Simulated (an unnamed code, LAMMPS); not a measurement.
# A ladder of settings on rapidly quenched Fe77P23 (at. %) (66 atoms)

Aim: see how far forces, energy and pressure of rapidly quenched Fe77P23 (at. %) (66 atoms) move when the settings change, and what each change costs. A setting counts as converged where the r.m.s. difference of forces stays under 1 % of the r.m.s. force.

Main program and level: unnamed code; Kohn-Sham DFT, PBE, PAW (set soft_2), plane waves.

Most raw output is cut from this account.

### Step 1. Starting point

The cell holds 66 atoms: 51 Fe and 15 P. Its edges and angles: a = 9.689 Å, b = 9.689 Å, c = 9.689 Å, α = 90.0°, β = 90.0°, γ = 90.0°. 66 atoms (51 Fe, 15 P) placed at random at 5.78 g/cm³, melted at 2200 K for 10 ps at fixed volume with the EAM Fe-P potential (Ackland et al., J. Phys.: Condens. Matter 16, S2629 (2004)). Quenched from 2200 K to 300 K at 100 K/ps and zero pressure, held 5 ps.

What the set-up can't give: The quench rate of 100 K/ps is many orders above laboratory rates, so the cell is likely richer in defects and strain than a real sample. The starting topology of bonds comes from the classical model, and needn't be the one that DFT or experiment would give.

### Step 2. Making the structure

A classical potential supplies the starting structure, since it reaches far longer times than DFT.

This step: classical MD, EAM Fe-P potential (Ackland et al., J. Phys.: Condens. Matter 16, S2629 (2004)) (LAMMPS 22 Jul 2025 - Update 4).

in.lmp reads:

```
# melt-quench of Fe51P15
units metal
atom_style atomic
boundary p p p
region box block 0 9.8358 0 9.8358 0 9.8358
create_box 2 box
mass 1 55.8450   # Fe
mass 2 30.9738   # P
create_atoms 1 random 51 316546 NULL overlap 1.75 maxtry 2000
create_atoms 2 random 15 316553 NULL overlap 1.75 maxtry 2000
pair_style eam/fs
pair_coeff * * FeP_mm.eam.fs Fe P
neigh_modify delay 0 every 1 check yes
thermo_style custom step time temp pe press density
thermo_modify norm yes
timestep 0.002
thermo 100
min_style cg
minimize 1e-4 1e-4 200 2000
reset_timestep 0
velocity all create 2200 316547 mom yes dist gaussian
fix lim all nve/limit 0.05
fix lan all langevin 2200 2200 0.2 316548 zero yes
thermo 500
run 1000 post no
unfix lim
unfix lan
thermo 833
fix md all nvt temp 2200 2200 0.2
run 5000 post no
unfix md
thermo 950
fix md all npt temp 2200 300 0.2 iso 0 0 2
run 9500 post no
unfix md
thermo 1250
fix md all npt temp 300 300 0.2 iso 0 0 2
run 2500 post no
unfix md
write_dump all custom glass.dump id type xs ys zs modify sort id
```

Command:

```sh
lmp -in in.lmp -log none -nocite
```

### Step 3. Plane-wave single point

This run is the reference for what follows, at a cutoff of 420 eV.

input.yaml reads:

```yaml
crystal:
  lattice:
    - [9.68938, 0.0, 0.0]
    - [0.0, 9.68938, 0.0]
    - [0.0, 0.0, 9.68938]
  atoms:
    - { symbol: Fe, position: [0.23265, 0.16485, 0.38576], spin: 2.2 }
    - { symbol: Fe, position: [0.07897, 0.25713, 0.16959], spin: 2.2 }
    - { symbol: Fe, position: [0.12482, 0.03588, 0.14715], spin: 2.2 }
    - { symbol: Fe, position: [0.1755, 0.15314, 0.67222], spin: 2.2 }
    - { symbol: Fe, position: [0.11135, 0.86795, 0.66674], spin: 2.2 }
    - { symbol: Fe, position: [0.83192, 0.87637, 0.59108], spin: 2.2 }
    - { symbol: Fe, position: [0.94723, 0.07797, 0.68141], spin: 2.2 }
    - { symbol: Fe, position: [0.52715, 0.94616, 0.61424], spin: 2.2 }
[... 54 atom lines left out ...]
    - { symbol: P, position: [0.62506, 0.93065, 0.22834] }
    - { symbol: P, position: [0.83245, 0.42318, 0.48042] }
    - { symbol: P, position: [0.81036, 0.25955, 0.1358] }
    - { symbol: P, position: [0.64478, 0.74875, 0.52482] }
magnetization:
  spin_polarized: true
kpoints:
  mp_grid: { grid: [2, 2, 2] }
hamiltonian:
  xc: pbe
scf:
  occupations: { method: fermi_dirac, width: 0.1 }
  lower_state_search: "off"
output:
  forces: true
  stress: true
  populations: true
  dos:
    method: { smearing: { sigma: 0.15 } }
    de: 0.1
    projected: { site_lists: { Fe: [Fe], P: [P] } }
  eigenvalues: true
  write_density: true
  write_potential: true
  volumetric_format: npy
```

Command:

```sh
dft run input.yaml --threads 4 --pin off --max-ram 15872MiB --backend cpu --events-out ev --progress --plain --runs-dir out
```

Wall time 24 min (4 threads of Arm Neoverse V1, shared host); peak memory 11 GiB.

The run gave:

```
free energy                             : -239832.5135 eV
free energy per atom                    : -3633.8260 eV/atom
SCF cycles                              : 47
pressure                                : -6.802 GPa
r.m.s. force component                  : 0.5922 eV/Å
longest force                           : 1.869 eV/Å
Fermi energy                            : 13.98 eV
levels partly filled by over 2 per cent : 429
total moment                            : 109.4 μB
absolute moment                         : 118.8 μB
spilling of the projection              : 0.01228
```

The r.m.s. force component of 0.59 eV/Å and the pressure of -6.8 GPa set the scale for the differences below.

### Step 4. Support functions low

The cell is solved in localised support functions. The level low gives here a grid of 48×48×48 points and a radius of 3.68 Å.

This step: Kohn-Sham DFT, PBE, PAW (set soft_2), localised support functions (low) (unnamed code).

input.yaml, the sections that differ from step 3:

```yaml
scf:
  occupations: { method: fermi_dirac, width: 0.1 }
  eigensolver: { kind: { support_functions: { accuracy: low } } }
  max_iter: 150
  lower_state_search: "off"
output:
  forces: true
  stress: true
# crystal, magnetization, kpoints, hamiltonian: as in step 3
```

Wall time 33 min (4 threads); peak memory 3.4 GiB; 2.1 h of CPU time.

The program notes that the band table was not solved further than the SCF left it, the stability of the SCF solution was not settled and it switched symmetry off.

Keys that differ from the reference: support_functions.accuracy = "low" and scf.max_iter = 150.

Forces differ from the reference by 1.1 meV/Å r.m.s., 0.19 % of their size, well within a tolerance of 1 %; the energy by -3.0 meV/atom.

### Step 5. Cutoff 500 eV

The basis is enlarged, to see how much basis error the reference still holds. It goes from 420 to 500 eV.

This step: Kohn-Sham DFT, PBE, PAW (set soft_2), plane waves (unnamed code).

input.yaml, the sections that differ from step 4:

```yaml
scf:
  occupations: { method: fermi_dirac, width: 0.1 }
  lower_state_search: "off"
output:
  forces: true
  stress: true
  populations: true
  dos:
    method: { smearing: { sigma: 0.1 } }
    de: 0.1
    projected: { site_lists: { Fe: [Fe], P: [P] } }
  eigenvalues: true
basis:
  ecutwfc: "500 eV"
# crystal, magnetization, kpoints, hamiltonian: as in step 4
```

Run time: 31 min. Hardware: 4 threads; peak memory 10 GiB.

The program notes that it cut back its work space to fit the memory limit.

Forces differ from the reference by 0.40 meV/Å r.m.s., 0.068 % of their size, well within a tolerance of 1 %; the energy by -1.8 meV/atom.

### Step 6. Cutoff 250 eV

A lower cutoff means fewer plane waves; the question is what that does to the forces. It goes from 420 to 250 eV.

input.yaml: that of step 5 with these lines changed.

```diff
@@ -21,3 +21,3 @@
   dos:
-    method: { smearing: { sigma: 0.1 } }
+    method: { smearing: { sigma: 0.15 } }
     de: 0.1
@@ -26,2 +26,2 @@
 basis:
-  ecutwfc: "500 eV"
+  ecutwfc: "250 eV"
```

It took 12 min on 4 threads; peak memory 6.5 GiB; 48 min of CPU time.

The program notes that the cutoff lies under the one recommended for these potentials.

Forces differ from the reference by 305 meV/Å r.m.s., 52 % of their size; the energy by +2277 meV/atom and the pressure by +10 GPa. The magnetic state differs (moment 116.8 against 109.4 μB, single sites by up to 0.3 μB), so this needn't be the setting's effect alone.

### Step 7. Γ point alone

Γ alone is the cheapest sampling; it is sound only if the cell is large enough.

input.yaml, the sections that differ from step 6:

```yaml
kpoints:
  mp_grid: { grid: [1, 1, 1] }
output:
  forces: true
  stress: true
  populations: true
  dos:
    method: { smearing: { sigma: 0.1 } }
    de: 0.1
    projected: { site_lists: { Fe: [Fe], P: [P] } }
  eigenvalues: true
# crystal, magnetization, hamiltonian, scf: as in step 6
# basis: removed
```

Wall time 3.7 min (4 threads); peak memory 2.9 GiB; 15 min of CPU time.

Forces differ from the reference by 70 meV/Å r.m.s., 12 % of their size; the energy by +5.3 meV/atom and the pressure by -0.49 GPa. The magnetic state differs (moment 106.8 against 109.4 μB, single sites by up to 0.4 μB), so this needn't be the setting's effect alone.

### Step 8. Cost against change

Differences are against the plane-wave reference (Kohn-Sham DFT, PBE, PAW (set soft_2), plane waves), whose r.m.s. force component is 0.592 eV/Å. Energies are set beside the reference only for runs with its functional, potentials and electron count. The program adds a Pulay correction for the finite basis to its stress, so pressure follows the cutoff otherwise than in a code without one. Times are for 4 threads of Arm Neoverse V1, shared host. The reference's time includes the DOS and grids, which some other runs skip.

| run | Δ force, r.m.s. (meV/Å) | share of r.m.s. force (%) | Δ energy (meV/atom) | Δ pressure (GPa) | cycles | time | host memory (GiB) | moment (μB) |
| --- | --- | --- | --- | --- | --- | --- | --- | --- |
| reference | - | - | - | - | 47 | 24 min | 11 | 109.4 |
| support functions low | 1.10 | 0.186 | -3.04 | 0.0129 | 64 | 33 min | 3.4 | 109.4 |
| cutoff 500 eV | 0.404 | 0.0682 | -1.80 | -0.0026 | 50 | 31 min | 10 | 109.4 |
| cutoff 250 eV † | 305 | 51.6 | 2277 | 10.2 | 46 | 12 min | 6.5 | 116.8 |
| Γ point alone † | 69.9 | 11.8 | 5.26 | -0.486 | 61 | 3.7 min | 2.9 | 106.8 |

† The run ended on another magnetic state or by a fallback minimiser, so its differences needn't be the setting's alone.

### Step 9. What the reference run shows

With the settings judged, the reference run is read for its physics.

Neighbours are counted within 3.38 Å (Fe-Fe), 3.08 Å (Fe-P).

Length of the force by element and coordination:

| element | coordination | atoms | mean length of the force (eV/Å) | spread | least | most |
| --- | --- | --- | --- | --- | --- | --- |
| Fe | all | 51 | 0.962 | 0.396 | 0.290 | 1.87 |
| Fe | 9 | 2 | 1.17 | 0.133 | 1.04 | 1.30 |
| Fe | 10 | 6 | 1.04 | 0.238 | 0.782 | 1.51 |
| Fe | 11 | 12 | 0.910 | 0.352 | 0.298 | 1.36 |
| Fe | 12 | 21 | 1.09 | 0.456 | 0.290 | 1.87 |
| Fe | 13 | 6 | 0.701 | 0.211 | 0.36 | 0.909 |
| Fe | 14 | 4 | 0.620 | 0.162 | 0.464 | 0.856 |
| P | all | 15 | 0.929 | 0.295 | 0.281 | 1.50 |
| P | 4 | 2 | 1.10 | 0.0773 | 1.03 | 1.18 |
| P | 5 | 4 | 1.01 | 0.314 | 0.644 | 1.50 |
| P | 6 | 4 | 0.873 | 0.0381 | 0.823 | 0.912 |
| P | 7 | 3 | 0.846 | 0.402 | 0.281 | 1.18 |
| P | 8 | 1 | 0.466 | 0 | 0.466 | 0.466 |
| P | 9 | 1 | 1.20 | 0 | 1.20 | 1.20 |

Magnetic moments by element and coordination:

| element | coordination | atoms | mean moment (μB) | spread | least | most |
| --- | --- | --- | --- | --- | --- | --- |
| Fe | all | 51 | 2.17 | 0.319 | 0.622 | 2.70 |
| Fe | 9 | 2 | 2.48 | 0.0464 | 2.44 | 2.53 |
| Fe | 10 | 6 | 2.11 | 0.224 | 1.67 | 2.33 |
| Fe | 11 | 12 | 2.07 | 0.506 | 0.622 | 2.59 |
| Fe | 12 | 21 | 2.19 | 0.209 | 1.83 | 2.70 |
| Fe | 13 | 6 | 2.14 | 0.156 | 1.89 | 2.34 |
| Fe | 14 | 4 | 2.35 | 0.243 | 2.01 | 2.69 |
| P | all | 15 | -0.0926 | 0.0122 | -0.113 | -0.0708 |
| P | 4 | 2 | -0.112 | 2.0e-4 | -0.113 | -0.112 |
| P | 5 | 4 | -0.0938 | 0.0081 | -0.107 | -0.0856 |
| P | 6 | 4 | -0.0832 | 0.0081 | -0.0971 | -0.0777 |
| P | 7 | 3 | -0.0966 | 0.003 | -0.101 | -0.0944 |
| P | 8 | 1 | -0.0963 | 0 | -0.0963 | -0.0963 |
| P | 9 | 1 | -0.0708 | 0 | -0.0708 | -0.0708 |

States in the cell by windows of 1 eV, zero at the Fermi level; the larger projections on atomic orbitals stand beside the total:

| from (eV) | to (eV) | total up | total down | Fe d | P p | Fe s |
| --- | --- | --- | --- | --- | --- | --- |
| -10 | -9 | 1.4 | 0.9 | 0.2 | 0.1 | 0.3 |
| -9 | -8 | 0.0 | 0.0 | 0.0 | 0.0 | 0.0 |
| -8 | -7 | 0.1 | 0.0 | 0.0 | 0.0 | 0.1 |
| -7 | -6 | 5.7 | 4.0 | 1.0 | 2.6 | 5.4 |
| -6 | -5 | 14.6 | 10.1 | 6.4 | 10.2 | 7.1 |
| -5 | -4 | 28.9 | 13.5 | 23.0 | 11.6 | 6.5 |
| -4 | -3 | 55.1 | 18.2 | 55.5 | 10.4 | 5.4 |
| -3 | -2 | 63.1 | 32.9 | 80.2 | 7.9 | 4.7 |
| -2 | -1 | 66.8 | 48.6 | 103.0 | 5.0 | 3.2 |
| -1 | 0 | 46.9 | 44.3 | 80.2 | 4.8 | 2.6 |
| 0 | 1 | 18.9 | 47.2 | 53.6 | 6.7 | 2.7 |
| 1 | 2 | 12.8 | 63.8 | 63.0 | 7.2 | 3.1 |
| 2 | 3 | 9.1 | 28.3 | 22.6 | 7.2 | 3.9 |
| 3 | 4 | 6.9 | 11.3 | 5.7 | 3.7 | 4.2 |
| 4 | 5 | 8.4 | 7.9 | 2.8 | 2.1 | 4.9 |

Between -26 and -10 eV lie 28 more states.

The stored curve holds about 483 of the 891 electrons; the rest, give or take the few that broadening carries across the Fermi level, lie in deeper levels below its range.

The levels nearest the highest filled one (over half full), pooled over k-points and spins:

| level less the highest filled one (eV) | occupation |
| --- | --- |
| -0.0077 | 0.521 |
| -0.0056 | 0.516 |
| -0.0043 | 0.512 |
| -0.0028 | 0.509 |
| -0.001 | 0.504 |
| 0 | 0.502 |
| 0.0024 | 0.496 |
| 0.0078 | 0.482 |
| 0.008 | 0.482 |
| 0.0085 | 0.48 |
| 0.0124 | 0.471 |
| 0.0132 | 0.469 |

Spin density in the bc plane at fractional x = 0.076, with atoms of Fe and P within 0.2 Å of it.

Ten even steps from '0' (0.0 e/Å³) to '9' (3.9 e/Å³), each cell a mean:
```
000000000000000000000000000
000000000000000000000000001
100000000000000000000000002
100000000000000000000000001
000000000000000000000000000
000000000000000000000000000
000000000000000000000001100
000000000000000000000024300
000000000000000000000013200
000000000000000000000000000
000000000000000000000000000
000000000000046200000000000
310000110000169300000000014
710000110000023100000000028
300000000000000000000000013
000000000000000000000000000
000000000000000000000000000
000000000000000000000000000
000000231000000000000000000
110001793000000000000000000
220000452000000000000000000
000000000000000000000000000
000000000000000000000000000
000000000000000000000000000
```
Columns run along b (9.7 Å), rows up along c (9.7 Å). Atoms in or near the plane, at fractional coordinates: Fe at (0.26, 0.17), Fe at (0.52, 0.48), Fe at (0.98, 0.43), P at (0.83, 0.23), P at (0.51, 0.12), P at (0.74, 0.87).

(Part 1 of 2 ends here.)

[Logs are printed without paths, hosts, clocks, repeated set-up lines and the standing remarks that a program may print on its own settings, such as how far it seeks lower states.]

[Hosts, paths, dates, database ids (printed as entryN), source tags and the programs' standing remarks are cut or masked in the printed files.]
